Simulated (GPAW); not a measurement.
# Work function of 2H-CrOS monolayer at several levels, part 2 of 2

Aim: the work function of both faces of 2H-CrOS monolayer, and its spread over functionals and bases.

GPAW 26.7.0; GPAW, PAW setups; layer in a repeated cell with vacuum, relaxation of atoms and in-plane cell (the session's first sound run).

So far, upper work function (eV): step 3 (plane waves, PBE) 7.07; step 4 (self-consistent run: xc = "LDA") 7.42; step 5 (OptPBE vdW: xc = "optPBE-vdW", GPAW, PAW setups, GPAW) 7.39; step 6 (self-consistent run: xc = "RPBE") 6.94; step 7 (self-consistent run: xc = "vdW-DF2", GPAW, PAW setups, GPAW) 7.70.

**8. Self-consistent run: xc = "revPBE"**

The same geometry under revPBE, to see how far the functional moves the levels against the vacuum.

Contents of run.py:

```python
import json
import numpy as np
from ase import Atoms
from gpaw import GPAW, PW

slab = Atoms(
    ['S', 'Cr', 'O'],
    positions=[
        [0.00000, 1.62901, 9.00000],
        [-0.00000, -0.00000, 10.56753],
        [0.00000, 1.62901, 11.65152]],
    cell=[[2.82154, 0.0, 0.0], [-1.41077, 2.44353, 0.0], [0.0, 0.0, 20.6515]],
    pbc=[True, True, False])

slab.calc = GPAW(mode=PW(500), xc='revPBE', kpts={'size': (12, 12, 1), 'gamma': True},
                 occupations={'name': 'fermi-dirac', 'width': 0.05}, nbands='160%',
                 convergence={'density': 1e-05}, maxiter=200,
                 poissonsolver={'dipolelayer': 'xy'},
                 symmetry={'tolerance': 1e-3}, txt='slab.txt')
result = {}
energy = slab.get_potential_energy()
fermi = slab.calc.get_fermi_level()
v = slab.calc.get_electrostatic_potential().mean((0, 1)) - fermi
n = slab.calc.get_pseudo_density().mean((0, 1))
L = slab.cell[2, 2]
z = np.arange(len(v)) * L / len(v)
low, high = slab.positions[:, 2].min(), slab.positions[:, 2].max()
below, above = np.interp([low - 6.8, high + 6.8], z, v)
slopes = [np.interp(x, z, np.gradient(v, z)) for x in (low - 6.8, high + 6.8)]
eps = np.array([[slab.calc.get_eigenvalues(k, s) for k in range(len(slab.calc.get_ibz_k_points()))]
                for s in range(slab.calc.get_number_of_spins())]) - fermi
top, bottom = eps[eps < 0].max(), eps[eps > 0].min()
dipole = slab.get_dipole_moment()[2]
print(f'energy {energy:.4f} eV, Fermi level {fermi:.4f} eV, dipole {dipole:.5f} e A')
print(f'potential 6.8 A off the faces, from the Fermi level: lower {below:.4f} eV, upper {above:.4f} eV')
print(f'slope of the potential there: lower {slopes[0]:.5f}, upper {slopes[1]:.5f} eV/A')
print(f'nearest levels on the mesh: {top:.4f} and {bottom:.4f} eV')
print('magnetic moment', round(slab.get_magnetic_moment(), 3))
result.update(energy=energy, fermi=fermi, dipole=dipole, below=below, above=above, slopes=slopes, edges=[top, bottom],
              z=z.tolist(), v=v.tolist(), n=n.tolist(), positions=slab.positions.tolist(),
              forces=slab.get_forces(apply_constraint=False).tolist(), moments=slab.get_magnetic_moments().tolist())
json.dump(result, open('result.json', 'w'))
```

On the command line:

```console
OMP_NUM_THREADS=1 OPENBLAS_NUM_THREADS=1 python run.py
```

Wall time 16 s (1 thread of Intel Xeon Platinum 8375C at 2.90GHz (Ice Lake), shared host); peak memory 0.19 GiB.

Numbers from this step:

```yaml
dipole_along_the_normal: -0.09577 e·Å
levels_nearest_the_fermi_level_on_the_mesh: -0.1248, 0.1534 eV from the Fermi level
upper_work_function: 6.940 eV
lower_work_function: 4.430 eV
```

Table of electrostatic potential energy of an electron (without an applied field's), less the Fermi level, planar mean by z:

z (Å), electrostatic potential energy of an electron (without an applied field's), less the Fermi level, planar mean (eV) and a bar from the least value:
```
      0.0        5.7 #############################
      0.5        4.4 ############################
      1.0        4.4 ############################
      1.5        4.4 ############################
      2.0        4.4 ############################
      2.5        4.4 ############################
      3.0        4.4 ############################
      3.5        4.4 ############################
      4.0        4.4 ############################
      4.5        4.4 ############################
      5.0        4.4 ############################
      5.5        4.4 ############################
      6.0        4.4 ############################
      6.5        4.4 ############################
      7.0        4.3 ############################
      7.5        3.9 ###########################
      8.0        1.7 #########################
      8.5       -8.1 ################
      9.0      -26.1 
      9.5      -10.2 ##############
     10.0       -8.7 ################
     10.5      -19.4 ######
     11.0      -11.5 #############
     11.5      -11.2 #############
     12.0       -1.4 ######################
     12.5        5.7 #############################
     13.0        6.8 ##############################
     13.5        6.9 ##############################
     14.0        6.9 ##############################
     14.5        6.9 ##############################
     15.0        6.9 ##############################
     15.5        6.9 ##############################
     16.0        6.9 ##############################
     16.5        6.9 ##############################
     17.0        6.9 ##############################
     17.5        6.9 ##############################
     18.0        6.9 ##############################
     18.5        6.9 ##############################
     19.0        6.9 ##############################
     19.5        6.9 ##############################
     20.0        6.9 ##############################
     20.5        6.2 #############################
```

The upper face's work function is 6.940 eV, against 7.073 eV in the first plane-wave PBE run at this geometry.

**9. Real-space grid: mode = "fd"**

A real-space grid is a second complete basis, so it checks the plane-wave result.

Edit run.py of step 8 so:

```diff
@@ -3,3 +3,3 @@
 from ase import Atoms
-from gpaw import GPAW, PW
+from gpaw import GPAW
 
@@ -14,3 +14,3 @@
 
-slab.calc = GPAW(mode=PW(500), xc='revPBE', kpts={'size': (12, 12, 1), 'gamma': True},
+slab.calc = GPAW(mode='fd', h=0.18, xc='PBE', kpts={'size': (12, 12, 1), 'gamma': True},
                  occupations={'name': 'fermi-dirac', 'width': 0.05}, nbands='160%',
```

Wall time 75 s (1 thread); peak memory 0.27 GiB.

Numbers from this step:

```
dipole along the normal                    : -0.09800 e·Å
levels nearest the Fermi level on the mesh : -0.1116, 0.1428 eV from the Fermi level
upper work function                        : 7.093 eV
lower work function                        : 4.521 eV
```

Electrostatic potential energy of an electron (without an applied field's), less the Fermi level, planar mean against z:

| z (Å) | electrostatic potential energy of an electron (without an applied field's), less the Fermi level, planar mean (eV) |
| --- | --- |
| 0 | 5.81 |
| 1 | 4.52 |
| 2 | 4.52 |
| 3 | 4.52 |
| 4 | 4.52 |
| 5 | 4.52 |
| 6 | 4.52 |
| 7 | 4.40 |
| 8 | 1.75 |
| 9 | -26.0 |
| 10 | -8.59 |
| 11 | -11.5 |
| 12 | -1.21 |
| 13 | 6.92 |
| 14 | 7.09 |
| 15 | 7.09 |
| 16 | 7.09 |
| 17 | 7.09 |
| 18 | 7.09 |
| 19 | 7.09 |
| 20 | 7.09 |

The upper face's work function is 7.093 eV, against 7.073 eV in the first plane-wave PBE run at this geometry.

**10. Atomic orbitals: mode = "lcao"**

Atom-centred orbitals end a few angstrom from the surface, which tests how much the density's tail matters.

Edit run.py of step 9 so:

```diff
@@ -14,4 +14,4 @@
 
-slab.calc = GPAW(mode='fd', h=0.18, xc='PBE', kpts={'size': (12, 12, 1), 'gamma': True},
-                 occupations={'name': 'fermi-dirac', 'width': 0.05}, nbands='160%',
+slab.calc = GPAW(mode='lcao', basis='dzp', h=0.18, xc='PBE', kpts={'size': (12, 12, 1), 'gamma': True},
+                 occupations={'name': 'fermi-dirac', 'width': 0.05}, nbands='120%',
                  convergence={'density': 1e-05}, maxiter=200,
```

The job ended after 43 s (1 thread; peak memory 0.2 GiB).

Numbers from this step:

```yaml
dipole_along_the_normal: -0.1075 e·Å
levels_nearest_the_fermi_level_on_the_mesh: -0.07810, 0.1101 eV from the Fermi level
upper_work_function: 7.085 eV
lower_work_function: 4.263 eV
```

The upper face's work function is 7.085 eV, against 7.073 eV in the first plane-wave PBE run at this geometry.

**11. Cost and result by level**

Times are for 1 thread of Intel Xeon Platinum 8375C at 2.90GHz (Ice Lake), shared host. Results by setting:

| no. | run | upper work function (eV) | lower work function (eV) | time | memory (GiB) |
| --- | --- | --- | --- | --- | --- |
| 1 | pw | 7.073 | 4.529 | 17 s | 0.19 |
| 2 | LDA | 7.415 | 4.772 | 20 s | 0.19 |
| 3 | optPBE vdW | 7.394 | 4.783 | 24 s | 0.32 |
| 4 | RPBE | 6.937 | 4.430 | 16 s | 0.19 |
| 5 | vdW DF2 | 7.703 | 4.953 | 23 s | 0.32 |
| 6 | revPBE | 6.940 | 4.430 | 16 s | 0.19 |
| 7 | fd | 7.093 | 4.521 | 75 s | 0.27 |
| 8 | lcao | 7.085 | 4.263 | 43 s | 0.2 |

**12. Side by side**

Results and costs are gathered.

This step: comparison of work functions, dipole and cost (GPAW 26.7.0).

Ladder, by row:

| step | code | work function, upper (eV) | work function, lower (eV) | dipole (e Å) | wall time (s) | peak memory (GiB) | threads |
| --- | --- | --- | --- | --- | --- | --- | --- |
| pw | GPAW | 7.073 | 4.529 | -0.09706 | 16.68 | 0.19 | 1 |
| LDA | GPAW | 7.415 | 4.772 | -0.1008 | 20.33 | 0.19 | 1 |
| optPBE-vdW | GPAW | 7.394 | 4.783 | -0.09958 | 23.65 | 0.32 | 1 |
| RPBE | GPAW | 6.937 | 4.43 | -0.09563 | 15.65 | 0.19 | 1 |
| vdW-DF2 | GPAW | 7.703 | 4.953 | -0.1049 | 22.96 | 0.32 | 1 |
| revPBE | GPAW | 6.94 | 4.43 | -0.09577 | 15.84 | 0.19 | 1 |
| fd | GPAW | 7.093 | 4.521 | -0.098 | 75.44 | 0.27 | 1 |
| lcao | GPAW | 7.085 | 4.263 | -0.1075 | 43.01 | 0.2 | 1 |

**13. A changed run**

One more run, with changed settings.

This step: GPAW, PAW setups; slab in vacuum (GPAW 26.7.0).

Edit run.py of step 10 so:

```diff
@@ -3,3 +3,3 @@
 from ase import Atoms
-from gpaw import GPAW
+from gpaw import GPAW, PW
 
@@ -14,5 +14,5 @@
 
-slab.calc = GPAW(mode='lcao', basis='dzp', h=0.18, xc='PBE', kpts={'size': (12, 12, 1), 'gamma': True},
-                 occupations={'name': 'fermi-dirac', 'width': 0.05}, nbands='120%',
-                 convergence={'density': 1e-05}, maxiter=200,
+slab.calc = GPAW(mode=PW(500), xc='PBE', kpts={'size': (12, 12, 1), 'gamma': True},
+                 occupations={'name': 'fermi-dirac', 'width': 1.0}, nbands='160%',
+                 convergence={'density': 1e-05}, maxiter=100,
                  poissonsolver={'dipolelayer': 'xy'},
```

The job ended after 23 s (1 thread; peak memory 0.2 GiB).

The run finished. A setting was moved off its sound value on purpose, so it serves as a test and not as the result.

The fault put into the input: a smearing of electronvolts (width = 1.0).

Side by side:

| quantity | this run | sound run | difference |
| --- | --- | --- | --- |
| dipole along the normal (e·Å) | -0.058226 | -0.097061 | 0.0388 |
| upper work function (eV) | 6.9419 | 7.0730 | -0.131 |
| lower work function (eV) | 5.4068 | 4.5286 | 0.878 |

The two runs differ clearly in the dipole along the normal: -0.0582 e·Å against -0.0971 e·Å.

**14. Summary of results**

```json
{
 "work function, upper and lower face": "7.073 and 4.529 eV",
 "dipole along the normal": "-0.0971 e Å"
}
```

In words: With plane waves and PBE the work function is 7.07 eV on the upper face and 4.53 eV on the lower. The two faces differ by 2.5 eV, the step that the slab's dipole makes (e p/(ε0 A) gives 2.5 eV), so the dipole layer is needed. Over the sound runs of the table the upper face's work function spans 6.937 (RPBE) to 7.703 eV (vdW-DF2). The relaxation of atoms and cell ran in a fully periodic cell without the dipole layer, so the atoms of this polar layer felt a small spurious field. The runs had no spin polarisation, so a magnetic state, which thin layers of d-metal atoms can have, wasn't tested. The layer's cell and atoms come from the relaxation; spin-orbit coupling and temperature are left out.

[Logs are printed without paths, hosts, clocks, repeated set-up lines and the standing remarks that a program may print on its own settings, such as how far it seeks lower states.]

[Hosts, paths, dates, database ids (printed as entryN), source tags and the programs' standing remarks are cut or masked in the printed files.]
